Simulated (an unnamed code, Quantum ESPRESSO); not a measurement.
# Screening and band shifts of honeycomb GaAs, 1 layer, part 4 of 6

Wanted: polarisability and gap of honeycomb GaAs, 1 layer against a perpendicular field.

Quantum ESPRESSO 7.5; plane-wave DFT, LDA, GBRV ultrasoft pseudopotentials; geometry and cross-check by the unnamed code with PAW datasets.

So far. Step 4 (Electrostatic potential): The vacuum is flat to 0.1 meV/Å, so its level is well defined. Inside the slab the curve depends on the local part of the pseudopotentials; only the vacuum level has a meaning of its own. Step 5 (Bands along a path: no field): Along this path the valence top lies at K and the conduction bottom at Γ.

## (6) Self-consistent run: field 0.1 V/Å

eamp is the field in Hartree atomic units (1 a.u. = 51.42 V/Å). With dipfield on, it is the field in the vacuum beside an isolated sheet. The run starts from the density of the one before.

Contents of f1.in:

```
&control
  prefix = 'f1'
  outdir = './out'
  pseudo_dir = './pseudo'
  calculation = 'scf'
  tprnfor = .true.
  tefield = .true.
  dipfield = .true.
/
&system
  ibrav = 0
  nat = 2
  ntyp = 2
  ecutwfc = 40
  ecutrho = 200
  occupations = 'smearing'
  smearing = 'fd'
  degauss = 0.004
  edir = 3
  emaxpos = 0.97
  eopreg = 0.04
  eamp = 0.00194469
/
&electrons
  conv_thr = 1e-09
  mixing_beta = 0.4
  electron_maxstep = 120
  mixing_mode = 'plain'
  startingpot = 'file'
/
ATOMIC_SPECIES
  As  74.9216  as_lda_v1.uspp.F.UPF
  Ga  69.7230  ga_lda_v1.4.uspp.F.UPF
CELL_PARAMETERS angstrom
  4.04654151092871 0.00000000000000 -0.00000000000000
  -2.02327075546435 3.50440774593253 0.00000000000000
  -0.00000000000000 0.00000000000000 17.58000000000000
ATOMIC_POSITIONS crystal
  As  0.666666666667 0.333333333333 0.483513096955
  Ga  0.333333333333 0.666666666667 0.516486903045
K_POINTS automatic
  12 12 1 0 0 0
```

On the command line:

```bash
$ cp -r out/f0.save out/f1.save
$ OMP_NUM_THREADS=1 mpirun -n 4 pw.x -nk 4 -in f1.in > f1.out
```

Output:

```text
[banner, memory and clock lines left out]
Program PWSCF v.7.5 starts
[...]
number of electrons       =        24.00
     number of Kohn-Sham states=           16
     kinetic-energy cutoff     =      40.0000  Ry
     charge density cutoff     =     200.0000  Ry
[...]
number of k points=    74  Fermi-Dirac smearing, width (Ry)=  0.0040
[...]
Dense  grid:    80369 G-vectors     FFT dimensions: (  36,  36, 150)
[...]
The initial density is read from file :
[...]
negative rho (up, down):  4.102E-04 0.000E+00
[...]
Starting wfcs are   16 randomized atomic wfcs
[...]
negative rho (up, down):  4.102E-04 0.000E+00
[...]
estimated scf accuracy    <       0.00154382 Ry
[...]
negative rho (up, down):  4.102E-04 0.000E+00
[...]
estimated scf accuracy    <       0.00135901 Ry
[...]
negative rho (up, down):  4.104E-04 0.000E+00
[...]
estimated scf accuracy    <       0.00000219 Ry
[...]
negative rho (up, down):  4.105E-04 0.000E+00
[...]
estimated scf accuracy    <       0.00000058 Ry
[...]
negative rho (up, down):  4.106E-04 0.000E+00
[...]
estimated scf accuracy    <       0.00000003 Ry
[...]
negative rho (up, down):  4.106E-04 0.000E+00
[...]
estimated scf accuracy    <          4.3E-09 Ry
[...]
negative rho (up, down):  4.105E-04 0.000E+00
[...]
Computed dipole along edir(3) :
        Dipole                0.1516 Ry au,          0.3854 Debye
        Dipole field          0.0011 Ry au,
        E field amplitude [Ha a.u.]:  1.9447E-03
        Potential amp.        0.0518 Ry
        Total length         31.8925 bohr
[...]
the Fermi energy is    -2.7862 ev
!    total energy              =    -454.74275793 Ry
     estimated scf accuracy    <          7.5E-10 Ry
     smearing contrib. (-TS)   =      -0.00000046 Ry
     internal energy E=F+TS    =    -454.74275746 Ry
[...]
one-electron contribution =   -1029.60316944 Ry
     hartree contribution      =     513.72994512 Ry
     xc contribution           =     -78.70332459 Ry
     ewald contribution        =     139.83420942 Ry
     electric field correction =      -0.00041797 Ry
     convergence has been achieved in   7 iterations
     negative rho (up, down):  4.105E-04 0.000E+00
[...]
Total force =     0.010607     Total SCF correction =     0.000293
[...]
```

This step gave:

| Quantity | Value |
| --- | --- |
| free energy | -6187.0904 eV |
| Fermi energy | -2.786 eV |
| dipole along the normal | 0.08024 e·Å |
| valence top, on the run's zero | -3.271 eV |
| conduction bottom, on the run's zero | -2.363 eV |
| gap by band count | 0.9078 eV |

The dipole goes from 0.0550 to 0.0802 e Å, 0.2519 e Å per V/Å.

## (7) Electrostatic potential

Contents of f1.pot.in:

```
&inputpp
  prefix = 'f1'
  outdir = './out'
  filplot = 'f1.pot.dat'
  plot_num = 11
/
```

On the command line:

```bash
$ OMP_NUM_THREADS=1 mpirun -n 4 pp.x -in f1.pot.in > f1.pot.out
```

This step gave:

```
slope of the potential above                                          : 0.1000 eV/Å
upper vacuum line continued to the top atoms, over the valence top    : 4.954 eV
slope of the potential below                                          : 0.09993 eV/Å
lower vacuum line continued to the bottom atoms, over the valence top : 5.919 eV
```

The slope in the vacuum is 0.100 eV/Å for an applied 0.10 V/Å, as it should be.

## (8) Ground state: field 0.2 V/Å

f2.in, as its differences from the input of step 6:

```diff
@@ -1,3 +1,3 @@
 &control
-  prefix = 'f1'
+  prefix = 'f2'
   outdir = './out'
@@ -21,3 +21,3 @@
   eopreg = 0.04
-  eamp = 0.00194469
+  eamp = 0.00388938
 /
```

On the command line:

```bash
$ cp -r out/f0.save out/f2.save
$ OMP_NUM_THREADS=1 mpirun -n 4 pw.x -nk 4 -in f2.in > f2.out
```

Output:

```text
[banner, memory and clock lines left out]
Program PWSCF v.7.5 starts
[...]
number of electrons       =        24.00
     number of Kohn-Sham states=           16
     kinetic-energy cutoff     =      40.0000  Ry
     charge density cutoff     =     200.0000  Ry
[...]
number of k points=    74  Fermi-Dirac smearing, width (Ry)=  0.0040
[...]
Dense  grid:    80369 G-vectors     FFT dimensions: (  36,  36, 150)
[...]
The initial density is read from file :
[...]
negative rho (up, down):  4.102E-04 0.000E+00
[...]
Starting wfcs are   16 randomized atomic wfcs
[...]
negative rho (up, down):  4.091E-04 0.000E+00
[...]
estimated scf accuracy    <       0.00607543 Ry
[...]
negative rho (up, down):  4.092E-04 0.000E+00
[...]
estimated scf accuracy    <       0.00524638 Ry
[...]
negative rho (up, down):  4.097E-04 0.000E+00
[...]
estimated scf accuracy    <       0.00000815 Ry
[...]
negative rho (up, down):  4.101E-04 0.000E+00
[...]
estimated scf accuracy    <       0.00000219 Ry
[...]
negative rho (up, down):  4.103E-04 0.000E+00
[...]
estimated scf accuracy    <       0.00000009 Ry
[...]
negative rho (up, down):  4.104E-04 0.000E+00
[...]
estimated scf accuracy    <       0.00000002 Ry
[...]
negative rho (up, down):  4.104E-04 0.000E+00
[...]
estimated scf accuracy    <          3.0E-09 Ry
[...]
negative rho (up, down):  4.103E-04 0.000E+00
[...]
Computed dipole along edir(3) :
        Dipole                0.1990 Ry au,          0.5058 Debye
        Dipole field          0.0015 Ry au,
        E field amplitude [Ha a.u.]:  3.8894E-03
        Potential amp.        0.1533 Ry
        Total length         31.8925 bohr
[...]
the Fermi energy is    -2.7772 ev
!    total energy              =    -454.74343960 Ry
     estimated scf accuracy    <          3.8E-11 Ry
     smearing contrib. (-TS)   =      -0.00000048 Ry
     internal energy E=F+TS    =    -454.74343912 Ry
[...]
one-electron contribution =   -1029.57587881 Ry
     hartree contribution      =     513.70323567 Ry
     xc contribution           =     -78.70375316 Ry
     ewald contribution        =     139.83420942 Ry
     electric field correction =      -0.00125225 Ry
     convergence has been achieved in   8 iterations
     negative rho (up, down):  4.103E-04 0.000E+00
[...]
Total force =     0.010198     Total SCF correction =     0.000060
[...]
```

Numbers from this step:

- free energy: -6187.0997 eV
- Fermi energy: -2.777 eV
- dipole along the normal: 0.1053 e·Å
- valence top, on the run's zero: -3.260 eV
- conduction bottom, on the run's zero: -2.357 eV
- gap by band count: 0.9038 eV

The dipole goes from 0.0550 to 0.1053 e Å, 0.2513 e Å per V/Å.

## (9) Electrostatic potential

Contents of f2.pot.in:

```
&inputpp
  prefix = 'f2'
  outdir = './out'
  filplot = 'f2.pot.dat'
  plot_num = 11
/
```

On the command line:

```bash
$ OMP_NUM_THREADS=1 mpirun -n 4 pp.x -in f2.pot.in > f2.pot.out
```

Numbers from this step:

```
slope of the potential above                                          : 0.2000 eV/Å
upper vacuum line continued to the top atoms, over the valence top    : 4.827 eV
slope of the potential below                                          : 0.1999 eV/Å
lower vacuum line continued to the bottom atoms, over the valence top : 6.054 eV
```

The slope in the vacuum is 0.200 eV/Å for an applied 0.20 V/Å, as it should be.

## (10) Band structure: field 0.2 V/Å

Contents of f2.bands.in:

```
&control
  prefix = 'f2.bands'
  outdir = './out'
  pseudo_dir = './pseudo'
  calculation = 'bands'
  tefield = .true.
  dipfield = .true.
/
&system
  ibrav = 0
  nat = 2
  ntyp = 2
  ecutwfc = 40
  ecutrho = 200
  occupations = 'smearing'
  smearing = 'fd'
  degauss = 0.004
  edir = 3
  emaxpos = 0.97
  eopreg = 0.04
  eamp = 0.00388938
  nbnd = 18
/
&electrons
  conv_thr = 1e-07
  mixing_beta = 0.4
  electron_maxstep = 120
  mixing_mode = 'local-TF'
/
ATOMIC_SPECIES
  As  74.9216  as_lda_v1.uspp.F.UPF
  Ga  69.7230  ga_lda_v1.4.uspp.F.UPF
CELL_PARAMETERS angstrom
  4.04654151092871 0.00000000000000 -0.00000000000000
  -2.02327075546435 3.50440774593253 0.00000000000000
  -0.00000000000000 0.00000000000000 17.58000000000000
ATOMIC_POSITIONS crystal
  As  0.666666666667 0.333333333333 0.483513096955
  Ga  0.333333333333 0.666666666667 0.516486903045
K_POINTS crystal_b
4
  0.0000000000 0.0000000000 0.0000000000 14
  0.5000000000 0.0000000000 0.0000000000 14
  0.3333333333 0.3333333333 0.0000000000 14
  0.0000000000 0.0000000000 0.0000000000 1
```

On the command line:

```bash
$ cp -r out/f2.save out/f2.bands.save
$ cp out/f2.xml out/f2.bands.xml
$ OMP_NUM_THREADS=1 mpirun -n 4 pw.x -nk 4 -in f2.bands.in > f2.bands.out
```

Output:

```text
[banner, memory and clock lines left out]
Program PWSCF v.7.5 starts
[citation notice left out]

[...]
bravais-lattice index     =            0
     lattice parameter (alat)  =       7.6469  a.u.
     unit-cell volume          =    1682.3413 (a.u.)^3
     number of atoms/cell      =            2
     number of atomic types    =            2
     number of electrons       =        24.00
     number of Kohn-Sham states=           18
     kinetic-energy cutoff     =      40.0000  Ry
     charge density cutoff     =     200.0000  Ry
     Exchange-correlation=  SLA  PZ   NOGX NOGC
                           (   1   1   0   0   0   0   0)

[...]
PseudoPot. # 1 for As read from file:
     ./pseudo/as_lda_v1.uspp.F.UPF
     Pseudo is Ultrasoft + core correction, Zval =  5.0
     Generated by new atomic code, or converted to UPF format
     Using radial grid of  875 points,  6 beta functions with:
                l(1) =   0
                l(2) =   0
                l(3) =   1
                l(4) =   1
                l(5) =   2
                l(6) =   2
     Q(r) pseudized with  8 coefficients,  rinner =    1.300   1.300   1.300
                                                       1.300   1.300

     PseudoPot. # 2 for Ga read from file:
     ./pseudo/ga_lda_v1.4.uspp.F.UPF
     Pseudo is Ultrasoft + core correction, Zval = 19.0
     Generated by new atomic code, or converted to UPF format
     Using radial grid of  871 points,  6 beta functions with:
                l(1) =   0
                l(2) =   0
                l(3) =   1
                l(4) =   1
                l(5) =   2
                l(6) =   2
     Q(r) pseudized with  8 coefficients,  rinner =    1.250   1.250   1.250
                                                       1.250   1.250

     atomic species   valence    mass     pseudopotential
     As                5.00    74.92160     As( 1.00)
     Ga               19.00    69.72300     Ga( 1.00)

     No symmetry found

[...]
number of k points=    43  Fermi-Dirac smearing, width (Ry)=  0.0040
[...]
Dense  grid:    80369 G-vectors     FFT dimensions: (  36,  36, 150)

     Smooth grid:    57613 G-vectors     FFT dimensions: (  32,  32, 135)

     The potential is recalculated from file :
     ./out/f2.bands.save/charge-density

     negative rho (up, down):  4.103E-04 0.000E+00

     Adding external electric field

     Computed dipole along edir(3) :
        Dipole                0.1990 Ry au,          0.5058 Debye
        Dipole field          0.0015 Ry au,

        E field amplitude [Ha a.u.]:  3.8894E-03
        Potential amp.        0.1533 Ry
        Total length         31.8925 bohr

     Starting wfcs are   16 randomized atomic wfcs +    2 random wfcs

     Band Structure Calculation
     Davidson diagonalization with overlap

     ethr =  4.17E-10,  avg # of iterations = 58.8

     End of band structure calculation

          k = 0.0000 0.0000 0.0000 (  7249 PWs)   bands (ev):

   -96.8978 -96.8013 -96.8013 -17.7546 -17.6849 -17.6849 -17.6304 -17.6304
   -14.4303  -5.7754  -3.4152  -3.4152  -2.3566   0.2669   1.6427   1.6881
     1.6881   2.2835

          k = 0.0357 0.0206 0.0000 (  7251 PWs)   bands (ev):

   -96.8979 -96.8013 -96.8013 -17.7545 -17.6851 -17.6846 -17.6305 -17.6302
   -14.4185  -5.7809  -3.6354  -3.4410  -2.1370   0.2808   1.6267   1.6835
     1.7390   2.2997

[...]
```

Band numbers count within the set of bands kept for display. The electronic bands at the labelled points (eV, zero at the highest filled level of the SCF mesh; v1 is the highest filled band, c1 the lowest empty one):

| point | v3 | v2 | v1 | c1 | c2 | c3 | c4 |
| --- | --- | --- | --- | --- | --- | --- | --- |
| Γ | -2.52 | -0.15 | -0.15 | 0.90 | 3.53 | 4.90 | 4.95 |
| halfway | -3.99 | -1.43 | -0.97 | 2.41 | 3.52 | 5.21 | 5.85 |
| M | -5.97 | -1.55 | -0.51 | 1.67 | 2.58 | 6.46 | 7.17 |
| halfway | -5.96 | -2.53 | -0.25 | 1.86 | 4.00 | 6.05 | 7.08 |
| K | -6.01 | -3.17 | 0.00 | 1.77 | 5.39 | 6.33 | 7.15 |
| halfway | -4.36 | -1.60 | -1.23 | 2.91 | 4.16 | 4.71 | 5.72 |
| Γ | -2.52 | -0.15 | -0.15 | 0.90 | 3.53 | 4.90 | 4.95 |

The electronic bands as a text plot (rows in eV, shown from -6.0 to 5.5 only):

```
    5.3 |+ ++++++++++++               +++++++++  ++   ++++++++  +
    4.8 |++++++++                    +         +++++++     ++++++
    4.3 |                           +              ++++++++
    3.9 |    ++++                 ++                  +++++++
    3.4 |++++    ++++++          +                           ++++
    2.9 |              ++++    ++                  ++++++
    2.4 |     +++++++++    ++++                ++++      ++
    1.9 |    +         ++++++  ++++++++++++++++            ++
    1.5 |  ++                ++                              +
    1.0 |++                                                   +++
    0.5 |
    0.0 |**                         **********                ***
   -0.5 | *******         **********          ***        *******
   -1.0 |  ***   *********                       ***    *    *
   -1.4 |     *****************                     *********
   -1.9 |                      **                  *
   -2.4 |*****                   ***           ****          ****
   -2.9 |     **                    ***     ***          ****
   -3.4 |       ***                    *****            *
   -3.8 |          *                                  **
   -4.3 |           *                               **
   -4.8 |            **                            *
   -5.3 |              ***                     ****
   -5.8 |                 *********************
         Γ                   M           K                      Γ
```

Upper empty bands that drop with the field can be states of the vacuum, held by the sawtooth; they depend on the cell's width.

Along this path the valence top lies at K and the conduction bottom at Γ.

## (11) SCF with pw.x: field 0.3 V/Å

f3.in, as its differences from the input of step 8:

```diff
@@ -1,3 +1,3 @@
 &control
-  prefix = 'f2'
+  prefix = 'f3'
   outdir = './out'
@@ -21,3 +21,3 @@
   eopreg = 0.04
-  eamp = 0.00388938
+  eamp = 0.00583407
 /
```

On the command line:

```bash
$ cp -r out/f0.save out/f3.save
$ OMP_NUM_THREADS=1 mpirun -n 4 pw.x -nk 4 -in f3.in > f3.out
```

Output:

```text
[banner, memory and clock lines left out]
Program PWSCF v.7.5 starts
[...]
number of electrons       =        24.00
     number of Kohn-Sham states=           16
     kinetic-energy cutoff     =      40.0000  Ry
     charge density cutoff     =     200.0000  Ry
[...]
number of k points=    74  Fermi-Dirac smearing, width (Ry)=  0.0040
[...]
Dense  grid:    80369 G-vectors     FFT dimensions: (  36,  36, 150)
[...]
The initial density is read from file :
[...]
negative rho (up, down):  4.102E-04 0.000E+00
[...]
Starting wfcs are   16 randomized atomic wfcs
[...]
negative rho (up, down):  4.068E-04 0.000E+00
[...]
estimated scf accuracy    <       0.01349932 Ry
[...]
negative rho (up, down):  4.073E-04 0.000E+00
[...]
estimated scf accuracy    <       0.01149798 Ry
[...]
negative rho (up, down):  4.081E-04 0.000E+00
[...]
estimated scf accuracy    <       0.00001752 Ry
[...]
negative rho (up, down):  4.090E-04 0.000E+00
[...]
estimated scf accuracy    <       0.00000485 Ry
[...]
negative rho (up, down):  4.095E-04 0.000E+00
[...]
estimated scf accuracy    <       0.00000020 Ry
[...]
negative rho (up, down):  4.097E-04 0.000E+00
[...]
estimated scf accuracy    <       0.00000003 Ry
[...]
negative rho (up, down):  4.097E-04 0.000E+00
[...]
estimated scf accuracy    <          7.4E-09 Ry
[...]
negative rho (up, down):  4.097E-04 0.000E+00
[...]
Computed dipole along edir(3) :
        Dipole                0.2465 Ry au,          0.6266 Debye
        Dipole field          0.0018 Ry au,
        E field amplitude [Ha a.u.]:  5.8341E-03
        Potential amp.        0.2547 Ry
        Total length         31.8925 bohr
[...]
the Fermi energy is    -2.7697 ev
!    total energy              =    -454.74430597 Ry
     estimated scf accuracy    <          5.4E-11 Ry
     smearing contrib. (-TS)   =      -0.00000050 Ry
     internal energy E=F+TS    =    -454.74430547 Ry
[...]
one-electron contribution =   -1029.54622837 Ry
     hartree contribution      =     513.67426002 Ry
     xc contribution           =     -78.70412415 Ry
     ewald contribution        =     139.83420942 Ry
     electric field correction =      -0.00242239 Ry
     convergence has been achieved in   8 iterations
     negative rho (up, down):  4.097E-04 0.000E+00
[...]
Total force =     0.009672     Total SCF correction =     0.000063
[...]
```

Numbers from this step:

| Quantity | Value |
| --- | --- |
| free energy | -6187.1115 eV |
| Fermi energy | -2.770 eV |
| dipole along the normal | 0.1305 e·Å |
| valence top, on the run's zero | -3.251 eV |
| conduction bottom, on the run's zero | -2.351 eV |
| gap by band count | 0.8996 eV |

The dipole goes from 0.0550 to 0.1305 e Å, 0.2514 e Å per V/Å.

## (12) Potential by pp.x

Contents of f3.pot.in:

```
&inputpp
  prefix = 'f3'
  outdir = './out'
  filplot = 'f3.pot.dat'
  plot_num = 11
/
```

On the command line:

```bash
$ OMP_NUM_THREADS=1 mpirun -n 4 pp.x -in f3.pot.in > f3.pot.out
```

Numbers from this step:

| Quantity | Value |
| --- | --- |
| slope of the potential above | 0.3000 eV/Å |
| upper vacuum line continued to the top atoms, over the valence top | 4.701 eV |
| slope of the potential below | 0.2999 eV/Å |
| lower vacuum line continued to the bottom atoms, over the valence top | 6.191 eV |

The slope in the vacuum is 0.300 eV/Å for an applied 0.30 V/Å, as it should be.

Each curve counts from the valence top of its own run.

The runs together. The potential energy by z:

| z (Å) | potential at 0 V/Å (eV) | potential at 0.1 V/Å (eV) | potential at 0.2 V/Å (eV) | potential at 0.3 V/Å (eV) |
| --- | --- | --- | --- | --- |
| 0 | 5.61 | 5.25 | 4.90 | 4.54 |
| 1 | 5.79 | 5.17 | 4.55 | 3.94 |
| 2 | 5.79 | 5.27 | 4.76 | 4.24 |
| 3 | 5.79 | 5.37 | 4.95 | 4.54 |
| 4 | 5.79 | 5.47 | 5.15 | 4.84 |
| 5 | 5.78 | 5.57 | 5.35 | 5.14 |
| 6 | 5.75 | 5.63 | 5.51 | 5.40 |
| 7 | 5.15 | 5.12 | 5.08 | 5.05 |
| 8 | 3.75 | 3.75 | 3.75 | 3.75 |
| 9 | -4.36 | -4.35 | -4.35 | -4.34 |
| 10 | 2.51 | 2.52 | 2.54 | 2.55 |
| 11 | 4.90 | 4.97 | 5.04 | 5.12 |
| 12 | 5.07 | 5.24 | 5.40 | 5.57 |
| 13 | 5.08 | 5.35 | 5.61 | 5.88 |
| 14 | 5.08 | 5.45 | 5.81 | 6.18 |
| 15 | 5.08 | 5.55 | 6.01 | 6.48 |
| 16 | 5.08 | 5.65 | 6.21 | 6.78 |
| 17 | 5.09 | 5.74 | 6.40 | 7.06 |

[end of part 4 of 6]

[Logs are printed without paths, hosts, clocks, repeated set-up lines and the standing remarks that a program may print on its own settings, such as how far it seeks lower states.]

[Hosts, paths, dates, database ids (printed as entryN), source tags and the programs' standing remarks are cut or masked in the printed files.]

[Maps of the electrostatic potential energy from the unnamed code leave out the sawtooth potential of an applied field or a dipole correction, so their vacuum need not be flat; planar profiles and work functions include it.]
